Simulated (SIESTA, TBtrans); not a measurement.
# Transport through 11 atomic layers of Ge(001) between CoSi2(001) leads (relaxed at zero bias, lead layers held)

A study of how the conductance of 11 atomic layers of Ge(001) between CoSi2(001) leads (relaxed at zero bias, lead layers held) changes with the level of theory. The current runs along the third cell vector; the first and last atoms are layers of the leads.

Method: PBE, numerical atomic orbitals (DZP), PseudoDojo norm-conserving files converted to PSML; other levels are named step by step, in the first sound run; inputs show where later runs differ, in SIESTA 5.4.2 and TBtrans 5.4.2.

### 1. The starting structure

The cell holds 49 atoms: 12 Co, 26 Si and 11 Ge. Its edges and angles: a = 3.818 Å, b = 3.818 Å, c = 50.510 Å, α = 90.0°, β = 90.0°, γ = 90.0°. Regions: left electrode layer, 12 atoms (4 Co and 8 Si); scattering region, 25 atoms (4 Co, 10 Si and 11 Ge); right electrode layer, 12 atoms (4 Co and 8 Si). The structure's axis is c.

### 2. Relaxing the channel

The cell was put together by a script, and a conductance hangs on how the channel binds, so the channel relaxes first, in a cell of fixed length. The input lists the atoms that are held; the electrode layers are among them, since they must match the electrode run.

The input, RELAX.fdf:

```
SystemLabel RELAX
NumberOfAtoms 49
NumberOfSpecies 3
%block ChemicalSpeciesLabel
  1 27 Co
  2 14 Si
  3 32 Ge
%endblock ChemicalSpeciesLabel
LatticeConstant 1.0 Ang
%block LatticeVectors
  3.818377 0.000000 0.000000
  0.000000 3.818377 0.000000
  0.000000 0.000000 50.510000
%endblock LatticeVectors
AtomicCoordinatesFormat Ang
%block AtomicCoordinatesAndAtomicSpecies
  0.000000 0.000000 0.675000 1
  1.909188 0.000000 2.025000 2
  0.000000 1.909188 2.025000 2
  1.909188 1.909188 3.375000 1
  1.909188 0.000000 4.725000 2
  0.000000 1.909188 4.725000 2
  0.000000 0.000000 6.075000 1
  1.909188 0.000000 7.425000 2
  0.000000 1.909188 7.425000 2
  1.909188 1.909188 8.775000 1
  1.909188 0.000000 10.125000 2
  0.000000 1.909188 10.125000 2
  0.000000 0.000000 11.475000 1
  1.909188 0.000000 12.825000 2
  0.000000 1.909188 12.825000 2
  1.909188 1.909188 14.175000 1
  1.909188 0.000000 15.525000 2
  0.000000 1.909188 15.525000 2
  0.000000 0.000000 16.975000 3
  1.909188 0.000000 18.496000 3
  1.909188 1.909188 20.017000 3
  0.000000 1.909188 21.538000 3
  0.000000 0.000000 23.059000 3
  1.909188 0.000000 24.580000 3
  1.909188 1.909188 26.101000 3
  0.000000 1.909188 27.622000 3
  0.000000 0.000000 29.143000 3
  1.909188 0.000000 30.664000 3
  1.909188 1.909188 32.185000 3
  1.909188 0.000000 33.635000 2
  0.000000 1.909188 33.635000 2
  0.000000 0.000000 34.985000 1
  1.909188 0.000000 36.335000 2
  0.000000 1.909188 36.335000 2
  1.909188 1.909188 37.685000 1
  1.909188 0.000000 39.035000 2
  0.000000 1.909188 39.035000 2
  0.000000 0.000000 40.385000 1
  1.909188 0.000000 41.735000 2
  0.000000 1.909188 41.735000 2
  1.909188 1.909188 43.085000 1
  1.909188 0.000000 44.435000 2
  0.000000 1.909188 44.435000 2
  0.000000 0.000000 45.785000 1
  1.909188 0.000000 47.135000 2
  0.000000 1.909188 47.135000 2
  1.909188 1.909188 48.485000 1
  1.909188 0.000000 49.835000 2
  0.000000 1.909188 49.835000 2
%endblock AtomicCoordinatesAndAtomicSpecies
XC.Functional GGA
XC.Authors PBE
PAO.BasisSize DZP
PAO.EnergyShift 0.01 Ry
PAO.SplitNorm 0.15
Mesh.Cutoff 200 Ry
ElectronicTemperature 1200 K
Spin non-polarized
MaxSCFIterations 100
SCF.MustConverge false
SCF.DM.Tolerance 0.001
SCF.H.Tolerance 0.01 eV
SCF.Mixer.Method Pulay
SCF.Mixer.Weight 0.1
SCF.Mixer.History 8
WriteMullikenPop 1
%block kgrid.MonkhorstPack
  3 0 0 0.0
  0 3 0 0.0
  0 0 1 0.0
%endblock kgrid.MonkhorstPack
MD.TypeOfRun Broyden
MD.Steps 14
MD.MaxForceTol 0.1 eV/Ang
MD.MaxDispl 0.15 Ang
Geometry.Must.Converge false
WriteForces true
WriteMDXmol true
%block Geometry.Constraints
  atom [1 -- 12]
  atom [38 -- 49]
%endblock Geometry.Constraints
```

Launch:

```sh
> OMP_NUM_THREADS=1 mpirun -n 8 siesta RELAX.fdf > relax.out
```

The program printed:

```text
[set-up: chosen lines alone; mixer, timer, moment and ruler lines and repeats of a warning are left out throughout]
                           *  WELCOME TO SIESTA  *
reinit: Reading from file RELAX.fdf
reinit: System Label: RELAX
Semicore shell(s) with  8 electrons included in the valence for Co
Semicore shell(s) with 10 electrons included in the valence for Ge
%block PAO.Basis                 # Define Basis set
# WARNING: This information might be incomplete!
Co                    5                    # Species label, number of l-shells
 n=3   0   1                         # n, l, Nzeta
   2.290
   1.000
 n=4   0   2                         # n, l, Nzeta
   6.393      4.640
   1.000      1.000
 n=3   1   1                         # n, l, Nzeta
   2.537
   1.000
 n=4   1   1                         # n, l, Nzeta
   6.393
   1.000
 n=3   2   2                         # n, l, Nzeta
   3.921      2.439
   1.000      1.000
Si                    2                    # Species label, number of l-shells
 n=3   0   2                         # n, l, Nzeta
   5.392      3.847
   1.000      1.000
 n=3   1   2 P   1                   # n, l, Nzeta, Polarization, NzetaPol
   6.844      4.952
   1.000      1.000
Ge                    4                    # Species label, number of l-shells
 n=4   0   2                         # n, l, Nzeta
   5.264      3.748
   1.000      1.000
 n=4   1   2                         # n, l, Nzeta
   6.996      5.083
   1.000      1.000
 n=3   2   1                         # n, l, Nzeta
   2.782
   1.000
 n=4   2   1                         # n, l, Nzeta
   6.996
   1.000
%endblock PAO.Basis
siesta: System type = bulk
initatomlists: Number of atoms, orbitals, and projectors:     49   764   882
redata: Spin configuration                          = none
redata: Mesh Cutoff                                 =   200.0000 Ry
redata: Max. number of SCF Iter                     =      100
Total number of electrons:   462.000000
siesta: k-grid: Number of k-points = 5
  [ 1 -- 12 ]
  [ 38 -- 49 ]
                        Begin Broyden opt. move =      0
Attempting to read DM from file... Failed...
InitMesh: MESH = 36 x 36 x 432 = 559872
InitMesh: Mesh cutoff (required, used) =   200.000   202.169 Ry
[...]
iscf     Eharris(eV)        E_KS(eV)     FreeEng(eV)     dDmax    Ef(eV) dHmax(eV)
   scf:    1   -78835.691379   -79454.342828   -79455.634492  1.643824 -3.515951 43.284611
   scf:    2   -71431.403689   -76993.376505   -76993.761860  0.553055 -4.224658413.918962
   scf:    3   -80412.227557   -79561.065399   -79561.657823  0.165076 -4.266166 84.072529
   scf:    4   -79601.120914   -79638.587601   -79639.200855  0.178840 -4.230214 51.514085
   scf:    5   -79618.087386   -79670.204601   -79670.811681  0.128126 -4.327928 27.533684
   scf:    6   -79629.949910   -79662.991595   -79663.590599  0.117894 -4.321642 36.374295
   scf:    7   -79677.632497   -79680.841808   -79681.427555  0.104265 -4.317893  7.543484
   scf:    8   -79682.065008   -79682.067715   -79682.651595  0.026344 -4.336211  3.214192
   scf:    9   -79682.134155   -79682.181104   -79682.766990  0.010856 -4.338633  2.424930
   scf:   10   -79682.476983   -79682.382772   -79682.974773  0.013459 -4.343780  1.563674
   scf:   11   -79682.726708   -79682.572884   -79683.171446  0.020501 -4.348538  1.106728
   scf:   12   -79683.026202   -79682.817799   -79683.428001  0.036378 -4.354753  0.594308
[... 165 or more further cycles, with the geometry moves between them ...]
   scf:    7   -79684.162527   -79684.186387   -79684.677753  0.010328 -4.271436  3.181955
   scf:    8   -79684.292130   -79684.254446   -79684.749741  0.003775 -4.272322  2.847036
   scf:    9   -79684.262039   -79684.258338   -79684.754181  0.000422 -4.272712  2.782571
   scf:   10   -79684.354557   -79684.319912   -79684.821444  0.004391 -4.278227  1.439325
   scf:   11   -79684.322367   -79684.345917   -79684.847427  0.001717 -4.282627  0.424506
   scf:   12   -79684.347360   -79684.348549   -79684.850852  0.001304 -4.281862  0.058395
   scf:   13   -79684.348355   -79684.348477   -79684.850898  0.000267 -4.281930  0.039240
   scf:   14   -79684.348384   -79684.348450   -79684.850897  0.000073 -4.281915  0.053336
   scf:   15   -79684.348465   -79684.348467   -79684.850919  0.000133 -4.281890  0.042400
   scf:   16   -79684.348420   -79684.348449   -79684.850950  0.000580 -4.281861  0.019038
   scf:   17   -79684.348306   -79684.348382   -79684.850971  0.000599 -4.281796  0.012617
   scf:   18   -79684.348309   -79684.348346   -79684.850976  0.000375 -4.281772  0.006310
SCF Convergence by DM+H criterion
max |DM_out - DM_in|         :     0.0003747146
max |H_out - H_in|      (eV) :     0.0063103633
SCF cycle converged after 18 iterations
[...]
siesta: E_KS(eV) =           -79684.3483
[...]
Max    0.072619    constrained
[...]
outcoor: Relaxed atomic coordinates (Ang):
[...]
siesta: Final energy (eV):
siesta:  Band Struct. =  -12295.045442
siesta:       Kinetic =   43423.617204
siesta:       Hartree =   28453.316913
siesta:         Edftu =       0.000000
siesta:       Eso     =       0.000000
siesta:    Ext. field =       0.000000
siesta:         Exch. =  -15917.780018
siesta:         Corr. =    -916.679690
siesta:     Bulk bias =       0.000000
siesta:   Exch.-corr. =  -16834.459708
siesta:  Ion-electron = -100184.456976
siesta:       Ion-ion =  -34542.365779
siesta:       Ekinion =       0.000000
siesta: D3 dispersion =       0.000000
siesta:         Total =  -79684.348346
siesta:         Fermi =      -4.281772
[...]
WARNING: BASIS_ENTHALPY and BASIS_HARRIS_ENTHALPY files are deprecated. They will be removed in future releases.
[...]
Job completed
Job completed
```

Wall time 11 min (8 MPI ranks of Arm Neoverse V1, shared host); peak memory 2.1 GiB.

Step by step:

```
step  energy less that of the first step (eV)
   1                                   0.0000
   2                                  -0.4685
   3                                  -1.0003
   4                                  -1.0969
   5                                  -1.2632
   6                                  -1.3171
   7                                  -1.4100
   8                                  -1.4191
   9                                  -1.4309
```

The atoms that moved most (Å):

```
atom     dx     dy      dz  length
Si30  0.000  0.000   0.285   0.285
Si17  0.000  0.000  -0.277   0.277
Ge28  0.000  0.000  -0.201   0.201
Ge20  0.000  0.000   0.200   0.200
Ge27  0.000  0.000  -0.175   0.175
Ge21  0.000  0.000   0.175   0.175
Si33  0.000  0.000   0.144   0.144
Ge26  0.000  0.000  -0.131   0.131
```

This step gave:

```
free energy                            : -79684.8510 eV
Fermi energy                           : -4.282 eV
orbitals                               : 764
largest force component on a free atom : 0.07262 eV/Å
geometry steps                         : 10
```

The path lists 9 of the run's 10 geometries; the energy of the last one is missing from the table. From the first geometry to the last the energy changes by -1.44 eV.

### 3. The electrode

This step: PBE, numerical atomic orbitals (DZP), PseudoDojo norm-conserving files converted to PSML; periodic bulk run (SIESTA 5.4.2).

System of this step: principal layer of the lead. The cell holds 12 atoms: 4 Co and 8 Si. Cell: a = 3.818 Å, b = 3.818 Å, c = 10.800 Å, α = 90.0°, β = 90.0°, γ = 90.0°. The structure's axis is c.

The half-infinite leads enter through self-energies, which come from the Hamiltonian of one bulk principal layer. This run also gives the lead's Fermi level, to which the junction is matched.

The input, ELEC.fdf:

```
SystemLabel ELEC
NumberOfAtoms 12
NumberOfSpecies 3
%block ChemicalSpeciesLabel
  1 27 Co
  2 14 Si
  3 32 Ge
%endblock ChemicalSpeciesLabel
LatticeConstant 1.0 Ang
%block LatticeVectors
  3.818377 0.000000 0.000000
  0.000000 3.818377 0.000000
  0.000000 0.000000 10.800000
%endblock LatticeVectors
AtomicCoordinatesFormat Ang
%block AtomicCoordinatesAndAtomicSpecies
  0.000000 0.000000 0.675000 1
  1.909188 0.000000 2.025000 2
  0.000000 1.909188 2.025000 2
  1.909188 1.909188 3.375000 1
  1.909188 0.000000 4.725000 2
  0.000000 1.909188 4.725000 2
  0.000000 0.000000 6.075000 1
  1.909188 0.000000 7.425000 2
  0.000000 1.909188 7.425000 2
  1.909188 1.909188 8.775000 1
  1.909188 0.000000 10.125000 2
  0.000000 1.909188 10.125000 2
%endblock AtomicCoordinatesAndAtomicSpecies
XC.Functional GGA
XC.Authors PBE
PAO.BasisSize DZP
PAO.EnergyShift 0.01 Ry
PAO.SplitNorm 0.15
Mesh.Cutoff 300 Ry
ElectronicTemperature 300 K
Spin non-polarized
MaxSCFIterations 200
SCF.MustConverge true
SCF.DM.Tolerance 0.0001
SCF.H.Tolerance 0.001 eV
SCF.Mixer.Method Pulay
SCF.Mixer.Weight 0.05
SCF.Mixer.History 10
WriteMullikenPop 1
%block kgrid.MonkhorstPack
  6 0 0 0.0
  0 6 0 0.0
  0 0 10 0.0
%endblock kgrid.MonkhorstPack
Diag.ParallelOverK true
TS.HS.Save true
TS.DE.Save true
```

Launch:

```sh
> OMP_NUM_THREADS=1 mpirun -n 8 siesta ELEC.fdf > periodic.lead.out
```

The program printed:

```text
[set-up: chosen lines alone; mixer, timer, moment and ruler lines and repeats of a warning are left out throughout]
                           *  WELCOME TO SIESTA  *
reinit: Reading from file ELEC.fdf
reinit: System Label: ELEC
Semicore shell(s) with  8 electrons included in the valence for Co
Semicore shell(s) with 10 electrons included in the valence for Ge
%block PAO.Basis                 # Define Basis set
# WARNING: This information might be incomplete!
Co                    5                    # Species label, number of l-shells
 n=3   0   1                         # n, l, Nzeta
   2.290
   1.000
 n=4   0   2                         # n, l, Nzeta
   6.393      4.640
   1.000      1.000
 n=3   1   1                         # n, l, Nzeta
   2.537
   1.000
 n=4   1   1                         # n, l, Nzeta
   6.393
   1.000
 n=3   2   2                         # n, l, Nzeta
   3.921      2.439
   1.000      1.000
Si                    2                    # Species label, number of l-shells
 n=3   0   2                         # n, l, Nzeta
   5.392      3.847
   1.000      1.000
 n=3   1   2 P   1                   # n, l, Nzeta, Polarization, NzetaPol
   6.844      4.952
   1.000      1.000
Ge                    4                    # Species label, number of l-shells
 n=4   0   2                         # n, l, Nzeta
   5.264      3.748
   1.000      1.000
 n=4   1   2                         # n, l, Nzeta
   6.996      5.083
   1.000      1.000
 n=3   2   1                         # n, l, Nzeta
   2.782
   1.000
 n=4   2   1                         # n, l, Nzeta
   6.996
   1.000
%endblock PAO.Basis
siesta: System type = bulk
initatomlists: Number of atoms, orbitals, and projectors:     12   180   216
redata: Spin configuration                          = none
redata: Mesh Cutoff                                 =   300.0000 Ry
redata: Max. number of SCF Iter                     =      200
Total number of electrons:   100.000000
siesta: k-grid: Number of k-points = 204
Attempting to read DM from file... Failed...
InitMesh: MESH = 40 x 40 x 120 = 192000
InitMesh: Mesh cutoff (required, used) =   300.000   303.294 Ry
[...]
iscf     Eharris(eV)        E_KS(eV)     FreeEng(eV)     dDmax    Ef(eV) dHmax(eV)
   scf:    1   -17337.696139   -17514.183386   -17514.199638  1.616699 -3.500146 27.262870
   scf:    2   -17588.814300   -17556.386877   -17556.396606  0.120697 -4.031516 16.271260
   scf:    3   -17582.157859   -17578.273047   -17578.280207  0.138075 -4.720386  1.188243
   scf:    4   -17575.956640   -17577.640749   -17577.646735  0.072906 -4.859478  2.788748
   scf:    5   -17578.757928   -17578.605517   -17578.612808  0.067756 -4.715268  0.025849
   scf:    6   -17578.592844   -17578.600794   -17578.608200  0.001456 -4.706260  0.224586
   scf:    7   -17578.601970   -17578.605176   -17578.612412  0.003162 -4.719783  0.080013
   scf:    8   -17578.605386   -17578.605283   -17578.612524  0.000053 -4.719427  0.072191
   scf:    9   -17578.605794   -17578.605732   -17578.613014  0.000480 -4.716278  0.003783
mix: Pulay -- inversion failed, > SVD [rank/size] 4 / 8
   scf:   10   -17578.605729   -17578.605731   -17578.613016  0.000027 -4.716100  0.000216
SCF Convergence by DM+H criterion
max |DM_out - DM_in|         :     0.0000272362
max |H_out - H_in|      (eV) :     0.0002156837
SCF cycle converged after 10 iterations
[...]
siesta: E_KS(eV) =           -17578.6057
[...]
Max    0.000006    constrained
[...]
siesta: Final energy (eV):
siesta:  Band Struct. =   -2894.602774
siesta:       Kinetic =    7741.934275
siesta:       Hartree =    6488.259039
siesta:         Edftu =       0.000000
siesta:       Eso     =       0.000000
siesta:    Ext. field =       0.000000
siesta:         Exch. =   -3214.544565
siesta:         Corr. =    -186.559259
siesta:     Bulk bias =       0.000000
siesta:   Exch.-corr. =   -3401.103824
siesta:  Ion-electron =  -20954.285507
siesta:       Ion-ion =   -7453.409713
siesta:       Ekinion =       0.000000
siesta: D3 dispersion =       0.000000
siesta:         Total =  -17578.605731
siesta:         Fermi =      -4.716100
[...]
WARNING: BASIS_ENTHALPY and BASIS_HARRIS_ENTHALPY files are deprecated. They will be removed in future releases.
[...]
Mulliken Atomic Populations:
Atom #   charge [q] valence [e]  Species
     1     0.385377   16.614623  Co
     2    -0.192689    4.192689  Si
     3    -0.192689    4.192689  Si
     4     0.385377   16.614623  Co
     5    -0.192689    4.192689  Si
     6    -0.192689    4.192689  Si
     7     0.385377   16.614623  Co
     8    -0.192689    4.192689  Si
     9    -0.192689    4.192689  Si
    10     0.385377   16.614623  Co
    11    -0.192689    4.192689  Si
    12    -0.192689    4.192689  Si
--------------------
 Total    -0.000000
[...]
Job completed
Job completed
```

Elapsed: 17 s, on 8 MPI ranks; peak memory 1.7 GiB.

This step gave:

* free energy: -17578.6130 eV
* Fermi energy: -4.716 eV
* orbitals: 180
* largest coupling past the next principal layer: 0 eV

SIESTA lists orbital radii in bohr. The longest on the lead's atoms, 6.84 bohr, is 3.62 Å, so two such orbitals overlap up to 7.24 Å; the nearest atoms of layers two apart are 12.30 Å apart. The projectors of the pseudopotentials let the Hamiltonian reach a little farther than the overlap.

The open system couples each principal layer to its neighbours alone. The stored Hamiltonian has no element past the next layer.

[end of part 1 of 3]

[Logs are printed without paths, hosts, clocks, repeated set-up lines and the standing remarks that a program may print on its own settings, such as how far it seeks lower states.]

[Hosts, paths, dates, database ids (printed as entryN), source tags and the programs' standing remarks are cut or masked in the printed files.]

[The hand estimate by Mott's formula is printed only where it lies within 25 % of the full integral.]
